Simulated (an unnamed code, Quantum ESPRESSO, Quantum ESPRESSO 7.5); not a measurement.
# Pt(100), 5 layers, one monolayer of Zn on bridge sites: vacuum level and surface dipole

Wanted: work functions and the surface dipole of Pt(100), 5 layers, one monolayer of Zn on bridge sites at several levels, with their cost.

Method: plane-wave DFT, PBE, GBRV ultrasoft pseudopotentials (geometry and cross-check by the unnamed code with PAW datasets; geometry under PBE), in Quantum ESPRESSO 7.5.

## (1) Set-up

The cell holds 6 atoms: 5 Pt and 1 Zn. Its edges and angles: a = 2.772 Å, b = 2.772 Å, c = 26.840 Å, α = 90.0°, β = 90.0°, γ = 90.0°. It derives from Pt. Vacuum lies along c.

## (2) Relaxation with the unnamed code

The geometry comes first, from a plane-wave PAW code, so that the later runs on this slab share one structure.

Contents of input.yaml:

```yaml
crystal:
  lattice:
    - [2.7718585823, 0.0, 0.0]
    - [0.0, 2.7718585823, 0.0]
    - [0.0, 0.0, 26.84]
  atoms:
    - { symbol: Pt, position: [0.0, 0.0, 0.3092399404] }
    - { symbol: Pt, position: [0.5, 0.5, 0.3822652757] }
    - { symbol: Pt, position: [0.0, 0.0, 0.455290611] }
    - { symbol: Pt, position: [0.5, 0.5, 0.5283159463] }
    - { symbol: Pt, position: [0.0, 0.0, 0.6013412817] }
    - { symbol: Zn, position: [0.5, 0.0, 0.6824196489] }
kpoints:
  mp_grid: { grid: [10, 10, 1] }
hamiltonian:
  xc: pbe
scf:
  occupations: { method: fermi_dirac, width: 0.1 }
  convergence: { dr2_threshold: 1.0e-08 }
efield:
  axis: 3
  dipole_correction: true
  ramp_position: 0.97
  ramp_width: 0.04
relax:
  f_tol: 0.01
  constraints: [{ sites: [0, 1, 2] }]
output:
  write_potential: true
  write_density: true
  volumetric_format: npy
```

Launch:

```bash
$ dft run input.yaml --threads 4 --pin off --max-ram 8192MiB --backend cpu --events-out ev --progress --plain --runs-dir out
```

Numbers of over 12 decimals in the logs are rounded to 6 here.

The program printed:

```text
Engine: dft, aarch64-unknown-linux-gnu
Pseudopotentials: kind: paw
Pseudopotential: Pt, paw, valence charge 18, recommended cutoff 420 eV (normal), Pt.paw
Pseudopotential: Zn, paw, valence charge 12, recommended cutoff 420 eV (normal), Zn.paw
Functional definition: PBE
  parameter kappa = 0.804
  parameter beta = 0.066725
  exchange = pbe_x(kappa = kappa, mu = beta*pi^2/3)
  correlation = pbe_c(beta = beta)
Crystal: 6 atoms, lattice volume = 206.217 Å³
Basis set: ecut = 420 eV, 4101 PW (Γ), exchange–correlation on 40×40×360 points (8 copies of the dense FFT grid, shifted against one another)
Bands: 62, of which v1, the nominal top of the filled ones, is band 51 counted from 1 (50 counted from 0)
Symmetry: 4 space group operations
Space group: Pmm2 (ITA 25), of the structure as read, at distance tolerance 5.9e-5 Å
k-points: 36 of 100
Non-local potential: Pt, projectors of the file, l = 0: 3, l = 1: 2, l = 2: 2, l = 3: 1
Non-local potential: Zn, projectors of the file, l = 0: 2, l = 1: 2, l = 2: 3, l = 3: 1
PAW form: soft (Blöchl's): semilocal exchange-correlation on the pseudo side does not see the compensation charge
PAW one-centre angular grid: Pt, 590 points (default); XC on 64 Gauss nodes
PAW one-centre angular grid: Zn, 590 points (default); XC on 64 Gauss nodes
Initial density: superposition of atomic densities (neutral atoms: chi_scale 0, normalization atom), corrected by the library's trained network
Initial wavefunctions: pseudopotential atomic-orbital guess
Functional: x = pbe(κ = 0.804, μ = 0.219515), c = pbe(β = 0.066725)
SCF iter   1: F=—  HF=-65933.036093 eV  |F-HF|=—  |Δ(HF+E_count)|=         —  Δρ=9.89e-3  dr2=4.51e0  ethr=1.77e-3  p=0.024 e·Å  D=2.11e-2 V/Å  ΔV_dip=-0.57 eV  dr2_dipole=2.12e0  V_vac-E_F(+/−)=4.49/5.06 eV  ⟨swp⟩=8.7  Hψ=10216  notcnv=0  defer=37
efield: sawtooth ramp at fractional position 0.9700 (set: `efield.ramp_position`, or a place that a band, a saddle search or an elastic batch's reference lends), width 0.0400; the density the first Hamiltonian is built on has a dipole p = 0.024 e·Å; the dipole correction subtracts the counter field D = 2.11e-2 V/Å, which shifts the + side's vacuum level by -0.57 eV against the − side's; the planar-averaged density in the ramp window peaks in size at 4.0e-5 e/Å³
preconditioner: auto → LDOS  [metal: Δε(μ)=0.032 eV  Ē_g=8.067 eV  σ=0.100 eV  W_gap=0.08  n_scr=48 (ndim 8)  ℏωp=20.4 eV  f_vac=0.507  D(μ)=8.46/eV (n_scr^D=74)  β→1.0]
SCF iter   2: F=—  HF=-65932.997644 eV  |F-HF|=—  |Δ(HF+E_count)|=   3.84e-2  Δρ=3.60e-3  dr2=7.61e-2  ethr=1.77e-3  p=0.055 e·Å  D=4.83e-2 V/Å  ΔV_dip=-1.30 eV  dr2_dipole=9.80e-3  V_vac-E_F(+/−)=4.42/5.71 eV  ⟨swp⟩=1.9  Hψ=2689  notcnv=0  defer=68
SCF iter   3: F=—  HF=-65932.994662 eV  |F-HF|=—  |Δ(HF+E_count)|=   2.98e-3  Δρ=1.77e-3  dr2=3.45e-2  ethr=7.46e-5  p=0.048 e·Å  D=4.17e-2 V/Å  ΔV_dip=-1.12 eV  dr2_dipole=2.04e-4  V_vac-E_F(+/−)=4.44/5.56 eV  ⟨swp⟩=2.3  Hψ=3673  notcnv=0  defer=75
SCF iter   4: F=—  HF=-65932.990727 eV  |F-HF|=—  |Δ(HF+E_count)|=   3.94e-3  Δρ=7.71e-4  dr2=4.88e-3  ethr=3.39e-5  p=0.050 e·Å  D=4.40e-2 V/Å  ΔV_dip=-1.18 eV  dr2_dipole=5.72e-5  V_vac-E_F(+/−)=4.46/5.64 eV  ⟨swp⟩=2.0  Hψ=3077  notcnv=0  defer=75
SCF iter   5: F=—  HF=-65932.990621 eV  |F-HF|=—  |Δ(HF+E_count)|=   1.05e-4  Δρ=3.53e-4  dr2=1.13e-3  ethr=4.79e-6  p=0.050 e·Å  D=4.37e-2 V/Å  ΔV_dip=-1.17 eV  dr2_dipole=1.08e-5  V_vac-E_F(+/−)=4.47/5.64 eV  ⟨swp⟩=1.8  Hψ=2694  notcnv=0  defer=75
SCF iter   6: F=—  HF=-65932.990566 eV  |F-HF|=—  |Δ(HF+E_count)|=   5.55e-5  Δρ=1.34e-4  dr2=1.87e-4  ethr=1.11e-6  p=0.050 e·Å  D=4.37e-2 V/Å  ΔV_dip=-1.17 eV  dr2_dipole=1.11e-5  V_vac-E_F(+/−)=4.47/5.65 eV  ⟨swp⟩=1.5  Hψ=2485  notcnv=0  defer=75
SCF iter   7: F=—  HF=-65932.990566 eV  |F-HF|=—  |Δ(HF+E_count)|=   7.75e-8  Δρ=5.70e-5  dr2=1.77e-5  ethr=1.83e-7  p=0.050 e·Å  D=4.37e-2 V/Å  ΔV_dip=-1.17 eV  dr2_dipole=3.24e-7  V_vac-E_F(+/−)=4.48/5.65 eV  ⟨swp⟩=2.1  Hψ=3023  notcnv=0  defer=75
SCF iter   8: F=—  HF=-65932.990569 eV  |F-HF|=—  |Δ(HF+E_count)|=   2.77e-6  Δρ=2.60e-5  dr2=4.12e-6  ethr=1.74e-8  p=0.050 e·Å  D=4.37e-2 V/Å  ΔV_dip=-1.17 eV  dr2_dipole=1.97e-7  V_vac-E_F(+/−)=4.48/5.65 eV  ⟨swp⟩=2.1  Hψ=3229  notcnv=0  defer=75
SCF iter   9: F=—  HF=-65932.990313 eV  |F-HF|=—  |Δ(HF+E_count)|=   2.56e-4  Δρ=1.13e-5  dr2=7.79e-7  ethr=4.04e-9  p=0.050 e·Å  D=4.37e-2 V/Å  ΔV_dip=-1.17 eV  dr2_dipole=1.08e-7  V_vac-E_F(+/−)=4.48/5.65 eV  ⟨swp⟩=2.0  Hψ=3132  notcnv=0  defer=69
SCF iter  10: F=—  HF=-65932.990313 eV  |F-HF|=—  |Δ(HF+E_count)|=   8.71e-8  Δρ=5.66e-6  dr2=1.82e-7  ethr=7.63e-10  p=0.050 e·Å  D=4.37e-2 V/Å  ΔV_dip=-1.17 eV  dr2_dipole=2.09e-8  V_vac-E_F(+/−)=4.48/5.65 eV  ⟨swp⟩=1.8  Hψ=2790  notcnv=0  defer=69
SCF iter  11: F=—  HF=-65932.990313 eV  |F-HF|=—  |Δ(HF+E_count)|=   5.57e-8  Δρ=3.13e-6  dr2=3.08e-8  ethr=1.79e-10  p=0.050 e·Å  D=4.37e-2 V/Å  ΔV_dip=-1.17 eV  dr2_dipole=1.59e-9  V_vac-E_F(+/−)=4.48/5.65 eV  ⟨swp⟩=2.0  Hψ=3106  notcnv=0  defer=69
SCF iter  12: F=-65932.990313 eV  HF=-65932.990313 eV  |F-HF|=2.52e-9  |Δ(HF+E_count)|=   3.42e-9  Δρ=1.28e-6  dr2=7.49e-9  ethr=9.80e-12  p=0.050 e·Å  D=4.37e-2 V/Å  ΔV_dip=-1.17 eV  dr2_dipole=6.47e-10  V_vac-E_F(+/−)=4.48/5.65 eV  ⟨swp⟩=10.0  Hψ=15767  notcnv=0
SCF 1 converged in 12 iterations: F = -65932.990313 eV  dr2 = 7.49e-9
  greatest PAW one-centre occupation: 1.000 electrons in one spin orbital (limit 2), on the Pt atom at site 2 (counted from 0), in its partial waves of l = 0
relax step   1: F+E_penalty+E_count = -65932.99031276 eV  Δ(F+E_penalty+E_count) = +0.000e0 eV  max|allowed force component| = 6.710e-1 eV/Å  Δτ_max = 0.0000 Å  (12 SCF iters, accepted)
Initial density: handed on by an earlier stage of this run
Initial wavefunctions: those handed on with the density
iter 1 solved again at ethr=5.22e-4 eV; its pass at ethr=3.10e-3 eV (dr2=5.32e-1 eV) is discarded
SCF iter   1: F=—  HF=-65933.054715 eV  |F-HF|=—  |Δ(HF+E_count)|=         —  Δρ=9.27e-3  dr2=5.43e-1  ethr=5.22e-4  p=0.050 e·Å  D=4.37e-2 V/Å  ΔV_dip=-1.17 eV  dr2_dipole=1.84e-1  V_vac-E_F(+/−)=4.51/5.68 eV  ⟨swp⟩=1.2  Hψ=9296  notcnv=0  defer=55
[...]
SCF iter   5: F=—  HF=-65933.034811 eV  |F-HF|=—  |Δ(HF+E_count)|=   1.00e-5  Δρ=4.05e-5  dr2=1.25e-5  ethr=7.23e-8  p=0.050 e·Å  D=4.37e-2 V/Å  ΔV_dip=-1.17 eV  dr2_dipole=3.12e-6  V_vac-E_F(+/−)=4.48/5.65 eV  ⟨swp⟩=2.3  Hψ=2766  notcnv=0  defer=72
SCF iter   6: F=—  HF=-65933.034803 eV  |F-HF|=—  |Δ(HF+E_count)|=   8.28e-6  Δρ=2.05e-5  dr2=3.34e-6  ethr=1.22e-8  p=0.050 e·Å  D=4.37e-2 V/Å  ΔV_dip=-1.17 eV  dr2_dipole=1.69e-7  V_vac-E_F(+/−)=4.48/5.65 eV  ⟨swp⟩=1.8  Hψ=2770  notcnv=0  defer=72
SCF iter   7: F=—  HF=-65933.034564 eV  |F-HF|=—  |Δ(HF+E_count)|=   2.39e-4  Δρ=8.71e-6  dr2=5.25e-7  ethr=3.28e-9  p=0.050 e·Å  D=4.36e-2 V/Å  ΔV_dip=-1.17 eV  dr2_dipole=4.25e-9  V_vac-E_F(+/−)=4.48/5.65 eV  ⟨swp⟩=1.4  Hψ=2313  notcnv=0  defer=72
SCF iter   8: F=—  HF=-65933.034564 eV  |F-HF|=—  |Δ(HF+E_count)|=   1.19e-7  Δρ=4.41e-6  dr2=9.20e-8  ethr=5.15e-10  p=0.050 e·Å  D=4.36e-2 V/Å  ΔV_dip=-1.17 eV  dr2_dipole=2.65e-9  V_vac-E_F(+/−)=4.48/5.65 eV  ⟨swp⟩=2.0  Hψ=3024  notcnv=0  defer=72
SCF iter   9: F=—  HF=-65933.034564 eV  |F-HF|=—  |Δ(HF+E_count)|=   1.94e-8  Δρ=1.74e-6  dr2=1.38e-8  ethr=9.02e-11  p=0.050 e·Å  D=4.36e-2 V/Å  ΔV_dip=-1.17 eV  dr2_dipole=9.66e-10  V_vac-E_F(+/−)=4.48/5.65 eV  ⟨swp⟩=2.1  Hψ=2969  notcnv=0  defer=72
SCF iter  10: F=-65933.034564 eV  HF=-65933.034564 eV  |F-HF|=8.73e-11  |Δ(HF+E_count)|=   8.38e-9  Δρ=8.18e-7  dr2=3.69e-9  ethr=9.80e-12  p=0.050 e·Å  D=4.36e-2 V/Å  ΔV_dip=-1.17 eV  dr2_dipole=5.52e-11  V_vac-E_F(+/−)=4.48/5.65 eV  ⟨swp⟩=9.2  Hψ=14825  notcnv=0
SCF 3 converged in 10 iterations: F = -65933.034564 eV  dr2 = 3.69e-9
relax step   3: F+E_penalty+E_count = -65933.03456381 eV  Δ(F+E_penalty+E_count) = -5.639e-3 eV  max|allowed force component| = 2.062e-2 eV/Å  Δτ_max = 0.0477 Å  (10 SCF iters, accepted)
SCF iter   1: F=—  HF=-65933.034902 eV  |F-HF|=—  |Δ(HF+E_count)|=         —  Δρ=2.58e-4  dr2=5.87e-4  ethr=1.49e-5  p=0.050 e·Å  D=4.36e-2 V/Å  ΔV_dip=-1.17 eV  dr2_dipole=2.30e-4  V_vac-E_F(+/−)=4.48/5.65 eV  ⟨swp⟩=2.2  Hψ=4083  notcnv=0  defer=75
efield: sawtooth ramp at fractional position 0.9700 (set: `efield.ramp_position`, or a place that a band, a saddle search or an elastic batch's reference lends), width 0.0400; the density the first Hamiltonian is built on has a dipole p = 0.050 e·Å; the dipole correction subtracts the counter field D = 4.36e-2 V/Å, which shifts the + side's vacuum level by -1.17 eV against the − side's; the planar-averaged density in the ramp window peaks in size at 2.5e-6 e/Å³
preconditioner: auto → LDOS  [metal: Δε(μ)=0.025 eV  Ē_g=8.065 eV  σ=0.100 eV  W_gap=0.06  n_scr=48 (ndim 8)  ℏωp=20.4 eV  f_vac=0.501  D(μ)=8.53/eV (n_scr^D=74)  β→1.0]
SCF iter   2: F=—  HF=-65933.034870 eV  |F-HF|=—  |Δ(HF+E_count)|=   3.19e-5  Δρ=8.76e-5  dr2=3.40e-5  ethr=5.76e-7  p=0.050 e·Å  D=4.36e-2 V/Å  ΔV_dip=-1.17 eV  dr2_dipole=5.43e-7  V_vac-E_F(+/−)=4.48/5.65 eV  ⟨swp⟩=2.0  Hψ=3357  notcnv=0  defer=75
SCF iter   3: F=—  HF=-65933.034878 eV  |F-HF|=—  |Δ(HF+E_count)|=   8.29e-6  Δρ=6.65e-5  dr2=1.38e-5  ethr=3.34e-8  p=0.050 e·Å  D=4.36e-2 V/Å  ΔV_dip=-1.17 eV  dr2_dipole=2.41e-7  V_vac-E_F(+/−)=4.48/5.65 eV  ⟨swp⟩=2.9  Hψ=4054  notcnv=0  defer=75
SCF iter   4: F=—  HF=-65933.034868 eV  |F-HF|=—  |Δ(HF+E_count)|=   9.48e-6  Δρ=1.41e-5  dr2=4.27e-7  ethr=1.35e-8  p=0.050 e·Å  D=4.36e-2 V/Å  ΔV_dip=-1.17 eV  dr2_dipole=1.71e-8  V_vac-E_F(+/−)=4.48/5.65 eV  ⟨swp⟩=2.2  Hψ=3258  notcnv=0  defer=75
SCF iter   5: F=—  HF=-65933.034620 eV  |F-HF|=—  |Δ(HF+E_count)|=   2.49e-4  Δρ=4.35e-6  dr2=5.71e-8  ethr=4.19e-10  p=0.050 e·Å  D=4.36e-2 V/Å  ΔV_dip=-1.17 eV  dr2_dipole=3.81e-9  V_vac-E_F(+/−)=4.48/5.65 eV  ⟨swp⟩=2.9  Hψ=3838  notcnv=0  defer=75
SCF iter   6: F=—  HF=-65933.034620 eV  |F-HF|=—  |Δ(HF+E_count)|=   4.95e-9  Δρ=1.38e-6  dr2=1.10e-8  ethr=9.80e-12  p=0.050 e·Å  D=4.36e-2 V/Å  ΔV_dip=-1.17 eV  dr2_dipole=1.15e-11  V_vac-E_F(+/−)=4.48/5.65 eV  ⟨swp⟩=10.2  Hψ=16274  notcnv=0
SCF iter   7: F=-65933.034620 eV  HF=-65933.034620 eV  |F-HF|=1.30e-9  |Δ(HF+E_count)|=   1.31e-8  Δρ=6.17e-7  dr2=1.91e-9  ethr=9.80e-12  p=0.050 e·Å  D=4.36e-2 V/Å  ΔV_dip=-1.17 eV  dr2_dipole=1.23e-11  V_vac-E_F(+/−)=4.48/5.65 eV  ⟨swp⟩=9.1  Hψ=14132  notcnv=0
SCF 4 converged in 7 iterations: F = -65933.034620 eV  dr2 = 1.91e-9
relax step   4: F+E_penalty+E_count = -65933.03461990 eV  Δ(F+E_penalty+E_count) = -5.609e-5 eV  max|allowed force component| = 7.651e-3 eV/Å  Δτ_max = 0.0069 Å  (7 SCF iters, accepted)
NSCF: frozen V_eff on 36 k-points
the band table was solved once a step of the walk had ended and its energy, with any forces and stress, was formed, with the checks that follow a solve (11579 applications of the Hamiltonian). They found nothing against the state; the energy, forces and stress were not computed again (output.eigenvalues in the input reference)
WARN: The output density's exchange-correlation potential varies sharply where the density is thin. Do not read a vacuum level from v_tot or v_xc, or from such a field of the output density. On a cell that repeats whose density bears no net charge and no dipole along the vacuum's axis use v_es (v_loc + v_h of the components); under efield.dipole_correction with no amplitude use v_es + v_field, which holds any externa [...]
SCF converged after 7 iterations
Free energy (F): -65933.034620 eV
Harris-Foulkes:  -65933.034620 eV  (|F-HF|=1.30e-9)
Internal energy: -65932.760958 eV  (E = F + TS)
E sigma→0 (E₀):  -65932.897789 eV
Entropy (-TS):   -0.273662 eV (-45.610 meV/atom)
Fermi energy:    6.479461 eV
Dipole field:    D = 0.043570 V/Å  (p = 0.049654 e·Å, saw-weighted, corrected)
Work function:   Φ+ = 4.4818 eV   Φ− = 5.6512 eV
Levels:          The Fermi level and band energies are counted from a zero that moves with the ramp; work functions are not
--- Per-component energies (eV) ---
  E_band       = -2136.660623
  E_kinetic    = 3316.357913
  E_local      = -186980.353078  (includes V_loc(G=0)·N_el)
  E_nonlocal   = 1612.717326
  E_hartree    = 91656.899811
  E_xc         = -1443.487260
  E_vxc        = -1562.409491  (∫ρ·V_xc dr)
  E_paw        = -49096.749771  (= ΣΔE_a)
  E_vpaw       = -1837.492244  (= ΣTr[D̂ρ^β])
  E_aug_tail   = 0.000663  (compensation charges beyond the density's cutoff)
  E_efield     = 0.001082  (sawtooth field / dipole correction)
  E_vefield    = 0.708345  (∫n·V_field dr)
  E_ewald      = 75001.852356
  E_smearing   = -0.273662  (= −TS)
  E_closure    = -0.000000  (closes the sum)
  Σ components = -65933.034620   (vs F -65933.034620, Δ=0.00e0)
--- Forces (eV/Å), atoms counted from 1 ---
  atom   1  Pt    -0.00000000     0.00000000    -0.12838106
  atom   2  Pt    -0.00000000     0.00000000    -0.24535608
  atom   3  Pt     0.00000000     0.00000000     0.37265700
  atom   4  Pt     0.00000000     0.00000000     0.00039079
  atom   5  Pt     0.00000000     0.00000000     0.00765110
  atom   6  Zn    -0.00000000     0.00000000    -0.00695897
  max |Σ_I F_I| component: 2.79e-6 eV/Å
--- Band table (eV; the first three rows and the last of 36) ---
  k-point 0: bands = [... 47 lower, 5.5530, 5.9071, 5.9410, 5.9748, 6.3727, 6.3987, 6.5578, 6.7021, ... 7 higher]
  k-point 1: bands = [... 47 lower, 5.4396, 5.4472, 5.6112, 6.0945, 6.1403, 6.2074, 6.4266, 6.7607, ... 7 higher]
  k-point 2: bands = [... 47 lower, 5.0786, 5.3961, 5.5319, 5.8338, 6.0431, 6.4900, 6.6892, 6.7137, ... 7 higher]
  k-point 35: bands = [... 47 lower, 7.1503, 7.3607, 7.5481, 8.8701, 9.3622, 9.5612, 9.8270, 10.6008, ... 7 higher]
--- Relaxed structure (4 steps of the walk, 4 accepted, 0 SCFs on fresh bases) ---
  F+E_penalty+E_count = -65933.03461990 eV   max|allowed force component| = 7.651e-3 eV/Å
  atoms:
    - { symbol: Pt, position: [0.0, 0.0, 0.309240] }
    - { symbol: Pt, position: [0.5, 0.5, 0.382265] }
    - { symbol: Pt, position: [0.0, 0.0, 0.455291] }
    - { symbol: Pt, position: [0.5, 0.5, 0.530623] }
    - { symbol: Pt, position: [9.363805530107863e-18, 0.0, 0.607148] }
    - { symbol: Zn, position: [0.5, 0.0, 0.687827] }
```

It took 46 s on 4 threads of Arm Neoverse V1, shared host; peak memory 0.74 GiB.

Relaxation path:

| step | energy less that of the first step (eV) | largest force component (eV/Å) |
| --- | --- | --- |
| 1 | 0.0000 | 0.6710 |
| 2 | -0.0386 | 0.2504 |
| 3 | -0.0443 | 0.0206 |
| 4 | -0.0443 | 0.0077 |

The atoms that moved most (Å):

| atom | dx | dy | dz | length |
| --- | --- | --- | --- | --- |
| Pt5 | 0.000 | 0.000 | 0.156 | 0.156 |
| Zn6 | 0.000 | 0.000 | 0.145 | 0.145 |
| Pt4 | 0.000 | 0.000 | 0.062 | 0.062 |

Final coordinates:

```cif
data_structure
_symmetry_space_group_name_H-M 'P 1'
_symmetry_Int_Tables_number 1
_cell_length_a 2.7719
_cell_length_b 2.7719
_cell_length_c 26.8400
_cell_angle_alpha 90.000
_cell_angle_beta 90.000
_cell_angle_gamma 90.000
_cell_volume 206.22
loop_
_atom_site_label
_atom_site_type_symbol
_atom_site_fract_x
_atom_site_fract_y
_atom_site_fract_z
_atom_site_occupancy
Pt1 Pt 0.00000 0.00000 0.30924 1
Pt2 Pt 0.50000 0.50000 0.38227 1
Pt3 Pt 0.00000 0.00000 0.45529 1
Pt4 Pt 0.50000 0.50000 0.53062 1
Pt5 Pt 0.00000 0.00000 0.60715 1
Zn6 Zn 0.50000 0.00000 0.68783 1
```

The relaxation lowers the energy by 7 meV an atom. Held were the atoms numbered 1, 2 and 3; the forces quoted are those on the free ones.

Numbers from this step:

* free energy: -65933.0346 eV
* energy at zero smearing: -65932.8978 eV
* smearing term TS: 0.2737 eV
* Fermi energy: 6.479 eV
* symmetry operations: 4
* work function of the upper face: 4.482 eV
* work function of the lower face: 5.651 eV
* dipole along the normal: 0.04965 e·Å

(Continued in part 2 of 6.)

[Logs are printed without paths, hosts, clocks, repeated set-up lines and the standing remarks that a program may print on its own settings, such as how far it seeks lower states.]

[Hosts, paths, dates, database ids (printed as entryN), source tags and the programs' standing remarks are cut or masked in the printed files.]

[Maps of the electrostatic potential energy from the unnamed code leave out the sawtooth potential of an applied field or a dipole correction, so their vacuum need not be flat; planar profiles and work functions include it.]
